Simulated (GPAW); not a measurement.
# Work function of 1T-PtSTe monolayer at several levels

How far do functional and basis move the work function of 1T-PtSTe monolayer? Where a layer proves gapped, the work function hangs on where the smearing puts the Fermi level, and the band edges take its place.

Main program and level: GPAW 26.7.0; GPAW, PAW setups; layer in a repeated cell with vacuum, relaxation of atoms and in-plane cell, in the first sound run; inputs show where later runs differ.

## 1. Starting point

The cell holds 3 atoms: 1 Te, 1 Pt and 1 S. Its edges and angles: a = 3.795 Å, b = 3.795 Å, c = 20.338 Å, α = 90.0°, β = 90.0°, γ = 120.0°. Vacuum lies along c.

## 2. Relaxation

Forces are removed first; all later runs use this geometry.

File run.py:

```python
import json
import numpy as np
from ase import Atoms
from ase.filters import FrechetCellFilter
from ase.optimize import BFGS
from gpaw import GPAW, PW

slab = Atoms(
    ['Te', 'Pt', 'S'],
    positions=[
        [1.89750, 1.09552, 9.00000],
        [0.00000, 0.00000, 10.44385],
        [-0.00000, 2.19104, 11.33828]],
    cell=[[3.795, 0.0, 0.0], [-1.8975, 3.28657, 0.0], [0.0, 0.0, 20.3383]],
    pbc=[True, True, True])

slab.calc = GPAW(mode=PW(600), xc='PBE', kpts={'size': (9, 9, 1), 'gamma': True},
                 occupations={'name': 'fermi-dirac', 'width': 0.05}, nbands='160%',
                 convergence={'density': 1e-05}, maxiter=200,
                 symmetry={'tolerance': 1e-3}, txt='slab.txt')
result = {}
# The in-plane cell is free; stress needs a cell that repeats along all three vectors
path = []
opt = BFGS(FrechetCellFilter(slab, mask=[1, 1, 0, 0, 0, 1]), maxstep=0.2)
opt.attach(lambda: path.append((slab.get_potential_energy(), slab.positions.tolist(), slab.get_forces().tolist())))
result['relaxed'] = bool(opt.run(fmax=0.02, steps=45))
result['path'] = path
result['cell'] = slab.cell.tolist()
print('in-plane lattice', slab.cell.cellpar().round(4)[[0, 1, 5]])
energy = slab.get_potential_energy()
fermi = slab.calc.get_fermi_level()
v = slab.calc.get_electrostatic_potential().mean((0, 1)) - fermi
n = slab.calc.get_pseudo_density().mean((0, 1))
L = slab.cell[2, 2]
z = np.arange(len(v)) * L / len(v)
low, high = slab.positions[:, 2].min(), slab.positions[:, 2].max()
below, above = np.interp([low - 6.8, high + 6.8], z, v)
slopes = [np.interp(x, z, np.gradient(v, z)) for x in (low - 6.8, high + 6.8)]
eps = np.array([[slab.calc.get_eigenvalues(k, s) for k in range(len(slab.calc.get_ibz_k_points()))]
                for s in range(slab.calc.get_number_of_spins())]) - fermi
top, bottom = eps[eps < 0].max(), eps[eps > 0].min()
dipole = slab.get_dipole_moment()[2]
print(f'energy {energy:.4f} eV, Fermi level {fermi:.4f} eV, dipole {dipole:.5f} e A')
print(f'potential 6.8 A off the faces, from the Fermi level: lower {below:.4f} eV, upper {above:.4f} eV')
print(f'slope of the potential there: lower {slopes[0]:.5f}, upper {slopes[1]:.5f} eV/A')
print(f'nearest levels on the mesh: {top:.4f} and {bottom:.4f} eV')
print('magnetic moment', round(slab.get_magnetic_moment(), 3))
result.update(energy=energy, fermi=fermi, dipole=dipole, below=below, above=above, slopes=slopes, edges=[top, bottom],
              z=z.tolist(), v=v.tolist(), n=n.tolist(), positions=slab.positions.tolist(),
              forces=slab.get_forces(apply_constraint=False).tolist(), moments=slab.get_magnetic_moments().tolist())
json.dump(result, open('result.json', 'w'))
```

Launch:

```console
OMP_NUM_THREADS=1 OPENBLAS_NUM_THREADS=1 python run.py
```

The program printed:

```text
Step          Energy          fmax
BFGS:    0      -14.168041        2.693290
BFGS:    1      -14.361267        1.952678
BFGS:    2      -14.553126        0.314176
BFGS:    3      -14.556939        0.245972
BFGS:    4      -14.562575        0.233853
BFGS:    5      -14.569363        0.234883
BFGS:    6      -14.574861        0.157842
BFGS:    7      -14.576836        0.063656
BFGS:    8      -14.577107        0.035135
BFGS:    9      -14.577154        0.021922
BFGS:   10      -14.577170        0.006684
in-plane lattice [  3.8078   3.8078 120.    ]
energy -14.5772 eV, Fermi level -1.7885 eV, dipole -0.13739 e A
potential 6.8 A off the faces, from the Fermi level: lower 4.8347 eV, upper 5.2348 eV
slope of the potential there: lower -0.09708, upper -0.09719 eV/A
nearest levels on the mesh: -0.4920 and 0.4226 eV
magnetic moment 0.0
```

Wall time 8.4 min (1 thread of Arm Neoverse V2, shared host); peak memory 0.4 GiB.

This step gave:

| Quantity | Value |
| --- | --- |
| dipole along the normal | -0.1374 e·Å |
| levels nearest the Fermi level on the mesh | -0.4920, 0.4226 eV from the Fermi level |

Electrostatic potential energy of an electron (without an applied field's), less the Fermi level, planar mean against z:

z (Å), electrostatic potential energy of an electron (without an applied field's), less the Fermi level, planar mean (eV) and a bar from the least value:
```
      0.0        5.0 #############################
      0.5        5.0 #############################
      1.0        4.9 #############################
      1.5        4.9 #############################
      2.0        4.8 #############################
      2.5        4.8 #############################
      3.0        4.7 #############################
      3.5        4.7 #############################
      4.0        4.7 #############################
      4.5        4.6 #############################
      5.0        4.6 #############################
      5.5        4.5 #############################
      6.0        4.4 ############################
      6.5        4.3 ############################
      7.0        4.1 ############################
      7.5        3.1 ###########################
      8.0       -0.2 ######################
      8.5      -10.3 ##########
      9.0      -17.8 
      9.5       -9.0 ###########
     10.0      -11.0 #########
     10.5      -13.0 ######
     11.0       -7.6 #############
     11.5      -12.5 #######
     12.0       -2.2 ####################
     12.5        3.9 ############################
     13.0        5.3 ##############################
     13.5        5.6 ##############################
     14.0        5.6 ##############################
     14.5        5.6 ##############################
     15.0        5.6 ##############################
     15.5        5.5 ##############################
     16.0        5.5 ##############################
     16.5        5.4 ##############################
     17.0        5.4 ##############################
     17.5        5.3 ##############################
     18.0        5.3 ##############################
     18.5        5.2 #############################
     19.0        5.2 #############################
     19.5        5.1 #############################
     20.0        5.1 #############################
```

The pseudo valence density, planar mean by z:

z (Å), pseudo valence density, planar mean (e/Å³) and a bar:
```
      5.0       0.00 
      5.5       0.00 
      6.0       0.00 
      6.5       0.00 
      7.0       0.01 
      7.5       0.05 #
      8.0       0.16 ####
      8.5       0.24 ######
      9.0       0.14 ###
      9.5       0.45 ###########
     10.0       0.89 ######################
     10.5       1.23 ##############################
     11.0       0.55 #############
     11.5       0.33 ########
     12.0       0.27 #######
     12.5       0.10 ##
     13.0       0.02 #
     13.5       0.00 
     14.0       0.00 
     14.5       0.00 
     15.0       0.00
```

The relaxation lowered the energy of the cell by 0.410 eV (energies extrapolated to zero smearing; the optimiser's log prints free energies). The largest force left on a free atom is 0.0067 eV/Å.

## 3. The slab's potential

With the geometry fixed, the planar mean of the potential gives the vacuum level on each side.

This step: GPAW, PAW setups; slab in vacuum (GPAW 26.7.0).

The cell differs from the one that the last finished run ended in (c 20.338 → 20.619 Å).

run.py: that of step 2 with these lines changed.

```diff
@@ -3,4 +3,2 @@
 from ase import Atoms
-from ase.filters import FrechetCellFilter
-from ase.optimize import BFGS
 from gpaw import GPAW, PW
@@ -10,21 +8,14 @@
     positions=[
-        [1.89750, 1.09552, 9.00000],
-        [0.00000, 0.00000, 10.44385],
-        [-0.00000, 2.19104, 11.33828]],
-    cell=[[3.795, 0.0, 0.0], [-1.8975, 3.28657, 0.0], [0.0, 0.0, 20.3383]],
-    pbc=[True, True, True])
+        [1.90389, 1.09921, 9.00000],
+        [0.00000, -0.00000, 10.42912],
+        [-0.00000, 2.19842, 11.61942]],
+    cell=[[3.80779, 0.0, 0.0], [-1.90389, 3.29764, 0.0], [0.0, 0.0, 20.6194]],
+    pbc=[True, True, False])
 
-slab.calc = GPAW(mode=PW(600), xc='PBE', kpts={'size': (9, 9, 1), 'gamma': True},
+slab.calc = GPAW(mode=PW(400), xc='PBE', kpts={'size': (9, 9, 1), 'gamma': True},
                  occupations={'name': 'fermi-dirac', 'width': 0.05}, nbands='160%',
                  convergence={'density': 1e-05}, maxiter=200,
+                 poissonsolver={'dipolelayer': 'xy'},
                  symmetry={'tolerance': 1e-3}, txt='slab.txt')
 result = {}
-# The in-plane cell is free; stress needs a cell that repeats along all three vectors
-path = []
-opt = BFGS(FrechetCellFilter(slab, mask=[1, 1, 0, 0, 0, 1]), maxstep=0.2)
-opt.attach(lambda: path.append((slab.get_potential_energy(), slab.positions.tolist(), slab.get_forces().tolist())))
-result['relaxed'] = bool(opt.run(fmax=0.02, steps=45))
-result['path'] = path
-result['cell'] = slab.cell.tolist()
-print('in-plane lattice', slab.cell.cellpar().round(4)[[0, 1, 5]])
 energy = slab.get_potential_energy()
```

The program printed:

```text
energy -14.5156 eV, Fermi level -1.8461 eV, dipole -0.10401 e A
potential 6.8 A off the faces, from the Fermi level: lower 4.3062 eV, upper 5.8013 eV
slope of the potential there: lower 0.00002, upper -0.00005 eV/A
nearest levels on the mesh: -0.4862 and 0.4175 eV
magnetic moment 0.0
```

The job ended after 27 s (1 thread; peak memory 0.21 GiB).

This step gave:

```
dipole along the normal                    : -0.1040 e·Å
levels nearest the Fermi level on the mesh : -0.4862, 0.4175 eV from the Fermi level
upper work function                        : 5.801 eV
lower work function                        : 4.306 eV
upper ionisation energy                    : 6.287 eV
```

Electrostatic potential energy of an electron (without an applied field's), less the Fermi level, planar mean against z:

| z (Å) | electrostatic potential energy of an electron (without an applied field's), less the Fermi level, planar mean (eV) |
| --- | --- |
| 0.0 | 5.05 |
| 0.5 | 4.31 |
| 1.0 | 4.31 |
| 1.5 | 4.31 |
| 2.0 | 4.31 |
| 2.5 | 4.31 |
| 3.0 | 4.31 |
| 3.5 | 4.31 |
| 4.0 | 4.31 |
| 4.5 | 4.31 |
| 5.0 | 4.30 |
| 5.5 | 4.30 |
| 6.0 | 4.29 |
| 6.5 | 4.24 |
| 7.0 | 4.06 |
| 7.5 | 3.35 |
| 8.0 | 0.672 |
| 8.5 | -7.94 |
| 9.0 | -18.1 |
| 9.5 | -10.3 |
| 10.0 | -9.76 |
| 10.5 | -13.7 |
| 11.0 | -7.95 |
| 11.5 | -12.1 |
| 12.0 | -4.30 |
| 12.5 | 3.37 |
| 13.0 | 5.28 |
| 13.5 | 5.69 |
| 14.0 | 5.78 |
| 14.5 | 5.80 |
| 15.0 | 5.80 |
| 15.5 | 5.80 |
| 16.0 | 5.80 |
| 16.5 | 5.80 |
| 17.0 | 5.80 |
| 17.5 | 5.80 |
| 18.0 | 5.80 |
| 18.5 | 5.80 |
| 19.0 | 5.80 |
| 19.5 | 5.80 |
| 20.0 | 5.80 |
| 20.5 | 5.31 |

Table of pseudo valence density, planar mean by z:

| z (Å) | pseudo valence density, planar mean (e/Å³) |
| --- | --- |
| 0.00 | 0 |
| 0.64 | 0 |
| 1.07 | 0 |
| 1.72 | 0 |
| 2.15 | 0 |
| 2.79 | 0 |
| 3.22 | 1.3e-6 |
| 3.87 | 2.0e-6 |
| 4.51 | 1.5e-5 |
| 4.94 | 4.4e-5 |
| 5.58 | 2.3e-4 |
| 6.01 | 7.0e-4 |
| 6.66 | 0.00390 |
| 7.09 | 0.0125 |
| 7.73 | 0.0688 |
| 8.38 | 0.246 |
| 8.81 | 0.154 |
| 9.45 | 0.388 |
| 9.88 | 0.591 |
| 10.52 | 1.32 |
| 10.95 | 0.642 |
| 11.60 | 0.324 |
| 12.03 | 0.291 |
| 12.67 | 0.0735 |
| 13.32 | 0.0101 |
| 13.75 | 0.00267 |
| 14.39 | 3.9e-4 |
| 14.82 | 1.1e-4 |
| 15.46 | 1.7e-5 |
| 15.89 | 4.8e-6 |
| 16.54 | 1.4e-6 |
| 17.18 | 0 |
| 17.61 | 0 |
| 18.26 | 0 |
| 18.69 | 0 |
| 19.33 | 0 |
| 19.76 | 0 |
| 20.40 | 0 |

The layer is gapped, so the Fermi level lies somewhere inside the gap, set by smearing and numerics, and these work functions are no property of the material; the band edges below the vacuum level are. The potential is flat to 4.8e-5 eV/Å where it is read, so the vacuum is wide enough.

## 4. Self-consistent run: xc = "RPBE"

The same geometry under RPBE, to see how far the functional moves the levels against the vacuum.

run.py: that of step 3 with these lines changed.

```diff
@@ -14,3 +14,3 @@
 
-slab.calc = GPAW(mode=PW(400), xc='PBE', kpts={'size': (9, 9, 1), 'gamma': True},
+slab.calc = GPAW(mode=PW(400), xc='RPBE', kpts={'size': (9, 9, 1), 'gamma': True},
                  occupations={'name': 'fermi-dirac', 'width': 0.05}, nbands='160%',
```

The program printed:

```text
energy -13.2935 eV, Fermi level -1.7496 eV, dipole -0.10577 e A
potential 6.8 A off the faces, from the Fermi level: lower 4.1978 eV, upper 5.7182 eV
slope of the potential there: lower 0.00002, upper -0.00005 eV/A
nearest levels on the mesh: -0.4966 and 0.4271 eV
magnetic moment 0.0
```

Elapsed: 27 s, on 1 thread; peak memory 0.21 GiB.

Numbers from this step:

```yaml
dipole_along_the_normal: -0.1058 e·Å
levels_nearest_the_fermi_level_on_the_mesh: -0.4966, 0.4271 eV from the Fermi level
upper_work_function: 5.718 eV
lower_work_function: 4.198 eV
upper_ionisation_energy: 6.215 eV
```

Table of electrostatic potential energy of an electron (without an applied field's), less the Fermi level, planar mean by z:

z (Å), electrostatic potential energy of an electron (without an applied field's), less the Fermi level, planar mean (eV) and a bar from the least value:
```
        0        5.0 #############################
        1        4.2 ############################
        2        4.2 ############################
        3        4.2 ############################
        4        4.2 ############################
        5        4.2 ############################
        6        4.2 ############################
        7        3.9 ############################
        8        0.6 ########################
        9      -18.2 
       10       -9.8 ##########
       11       -8.0 #############
       12       -4.4 #################
       13        5.2 #############################
       14        5.7 ##############################
       15        5.7 ##############################
       16        5.7 ##############################
       17        5.7 ##############################
       18        5.7 ##############################
       19        5.7 ##############################
       20        5.7 ##############################
```

Table of pseudo valence density, planar mean by z:

| z (Å) | pseudo valence density, planar mean (e/Å³) |
| --- | --- |
| 0.00 | 0 |
| 0.64 | 0 |
| 1.07 | 0 |
| 1.72 | 0 |
| 2.15 | 0 |
| 2.79 | 0 |
| 3.22 | 1.4e-6 |
| 3.87 | 2.4e-6 |
| 4.51 | 1.7e-5 |
| 4.94 | 4.9e-5 |
| 5.58 | 2.5e-4 |
| 6.01 | 7.4e-4 |
| 6.66 | 0.00389 |
| 7.09 | 0.0124 |
| 7.73 | 0.0689 |
| 8.38 | 0.246 |
| 8.81 | 0.154 |
| 9.45 | 0.387 |
| 9.88 | 0.591 |
| 10.52 | 1.32 |
| 10.95 | 0.642 |
| 11.60 | 0.323 |
| 12.03 | 0.291 |
| 12.67 | 0.0734 |
| 13.32 | 0.01000 |
| 13.75 | 0.00271 |
| 14.39 | 4.1e-4 |
| 14.82 | 1.2e-4 |
| 15.46 | 1.9e-5 |
| 15.89 | 5.4e-6 |
| 16.54 | 1.5e-6 |
| 17.18 | 0 |
| 17.61 | 0 |
| 18.26 | 0 |
| 18.69 | 0 |
| 19.33 | 0 |
| 19.76 | 0 |
| 20.40 | 0 |

Force by atom:

| atom | x (eV/Å) | y (eV/Å) | z (eV/Å) | size |
| --- | --- | --- | --- | --- |
| Te1 | 0.000 | 0.000 | -0.217 | 0.217 |
| Pt2 | 0.000 | 0.000 | 0.006 | 0.006 |
| S3 | 0.000 | 0.000 | 0.211 | 0.211 |

The highest filled level lies 0.497 eV under the Fermi level, so the ionisation energy from the upper face is 5.718 + 0.497 = 6.215 eV, against 6.287 eV in the base run.

## 5. Self-consistent run: xc = "revPBE"

The same geometry under revPBE, to see how far the functional moves the levels against the vacuum.

run.py: that of step 4 with these lines changed.

```diff
@@ -14,3 +14,3 @@
 
-slab.calc = GPAW(mode=PW(400), xc='RPBE', kpts={'size': (9, 9, 1), 'gamma': True},
+slab.calc = GPAW(mode=PW(400), xc='revPBE', kpts={'size': (9, 9, 1), 'gamma': True},
                  occupations={'name': 'fermi-dirac', 'width': 0.05}, nbands='160%',
```

The program printed:

```text
energy -13.4752 eV, Fermi level -1.7535 eV, dipole -0.10512 e A
potential 6.8 A off the faces, from the Fermi level: lower 4.1985 eV, upper 5.7096 eV
slope of the potential there: lower 0.00002, upper -0.00005 eV/A
nearest levels on the mesh: -0.4925 and 0.4235 eV
magnetic moment 0.0
```

Run time: 27 s. Hardware: 1 thread; peak memory 0.21 GiB.

Numbers from this step:

```
dipole along the normal                    : -0.1051 e·Å
levels nearest the Fermi level on the mesh : -0.4925, 0.4235 eV from the Fermi level
upper work function                        : 5.710 eV
lower work function                        : 4.199 eV
upper ionisation energy                    : 6.202 eV
```

The highest filled level lies 0.493 eV under the Fermi level, so the ionisation energy from the upper face is 5.710 + 0.493 = 6.202 eV, against 6.287 eV in the base run.

## 6. OptPBE vdW: xc = "optPBE-vdW"

The same geometry under optPBE-vdW, to see how far the functional moves the levels against the vacuum (the van der Waals functionals take revPBE setups).

run.py: that of step 5 with these lines changed.

```diff
@@ -14,3 +14,3 @@
 
-slab.calc = GPAW(mode=PW(400), xc='revPBE', kpts={'size': (9, 9, 1), 'gamma': True},
+slab.calc = GPAW(mode=PW(400), xc='optPBE-vdW', kpts={'size': (9, 9, 1), 'gamma': True},
                  occupations={'name': 'fermi-dirac', 'width': 0.05}, nbands='160%',
```

The program printed:

```text
energy -51.2636 eV, Fermi level -2.0368 eV, dipole -0.10558 e A
potential 6.8 A off the faces, from the Fermi level: lower 4.5378 eV, upper 6.0554 eV
slope of the potential there: lower 0.00002, upper -0.00005 eV/A
nearest levels on the mesh: -0.4969 and 0.4225 eV
magnetic moment 0.0
```

The job ended after 36 s (1 thread; peak memory 0.37 GiB).

This step gave:

```yaml
dipole_along_the_normal: -0.1056 e·Å
levels_nearest_the_fermi_level_on_the_mesh: -0.4969, 0.4225 eV from the Fermi level
upper_work_function: 6.055 eV
lower_work_function: 4.538 eV
upper_ionisation_energy: 6.552 eV
```

The highest filled level lies 0.497 eV under the Fermi level, so the ionisation energy from the upper face is 6.055 + 0.497 = 6.552 eV, against 6.287 eV in the base run.

## 7. Self-consistent run: xc = "LDA"

The same geometry under LDA, to see how far the functional moves the levels against the vacuum.

run.py: that of step 6 with these lines changed.

```diff
@@ -14,3 +14,3 @@
 
-slab.calc = GPAW(mode=PW(400), xc='optPBE-vdW', kpts={'size': (9, 9, 1), 'gamma': True},
+slab.calc = GPAW(mode=PW(400), xc='LDA', kpts={'size': (9, 9, 1), 'gamma': True},
                  occupations={'name': 'fermi-dirac', 'width': 0.05}, nbands='160%',
```

The program printed:

```text
energy -17.0542 eV, Fermi level -2.0991 eV, dipole -0.10085 e A
potential 6.8 A off the faces, from the Fermi level: lower 4.5683 eV, upper 6.0177 eV
slope of the potential there: lower 0.00002, upper -0.00005 eV/A
nearest levels on the mesh: -0.4688 and 0.4028 eV
magnetic moment 0.0
```

It took 25 s on 1 thread; peak memory 0.2 GiB.

Numbers from this step:

```
dipole along the normal                    : -0.1008 e·Å
levels nearest the Fermi level on the mesh : -0.4688, 0.4028 eV from the Fermi level
upper work function                        : 6.018 eV
lower work function                        : 4.568 eV
upper ionisation energy                    : 6.487 eV
```

Electrostatic potential energy of an electron (without an applied field's), less the Fermi level, planar mean against z:

| z (Å) | electrostatic potential energy of an electron (without an applied field's), less the Fermi level, planar mean (eV) |
| --- | --- |
| 0.0 | 5.29 |
| 0.5 | 4.57 |
| 1.0 | 4.57 |
| 1.5 | 4.57 |
| 2.0 | 4.57 |
| 2.5 | 4.57 |
| 3.0 | 4.57 |
| 3.5 | 4.57 |
| 4.0 | 4.57 |
| 4.5 | 4.57 |
| 5.0 | 4.57 |
| 5.5 | 4.56 |
| 6.0 | 4.55 |
| 6.5 | 4.51 |
| 7.0 | 4.32 |
| 7.5 | 3.62 |
| 8.0 | 0.964 |
| 8.5 | -7.61 |
| 9.0 | -17.7 |
| 9.5 | -9.95 |
| 10.0 | -9.42 |
| 10.5 | -13.4 |
| 11.0 | -7.67 |
| 11.5 | -11.8 |
| 12.0 | -4.07 |
| 12.5 | 3.58 |
| 13.0 | 5.50 |
| 13.5 | 5.91 |
| 14.0 | 5.99 |
| 14.5 | 6.01 |
| 15.0 | 6.02 |
| 15.5 | 6.02 |
| 16.0 | 6.02 |
| 16.5 | 6.02 |
| 17.0 | 6.02 |
| 17.5 | 6.02 |
| 18.0 | 6.02 |
| 18.5 | 6.02 |
| 19.0 | 6.02 |
| 19.5 | 6.02 |
| 20.0 | 6.02 |
| 20.5 | 5.55 |

The highest filled level lies 0.469 eV under the Fermi level, so the ionisation energy from the upper face is 6.018 + 0.469 = 6.487 eV, against 6.287 eV in the base run.

(Continued in part 2 of 2.)

[Logs are printed without paths, hosts, clocks, repeated set-up lines and the standing remarks that a program may print on its own settings, such as how far it seeks lower states.]

[Hosts, paths, dates, database ids (printed as entryN), source tags and the programs' standing remarks are cut or masked in the printed files.]
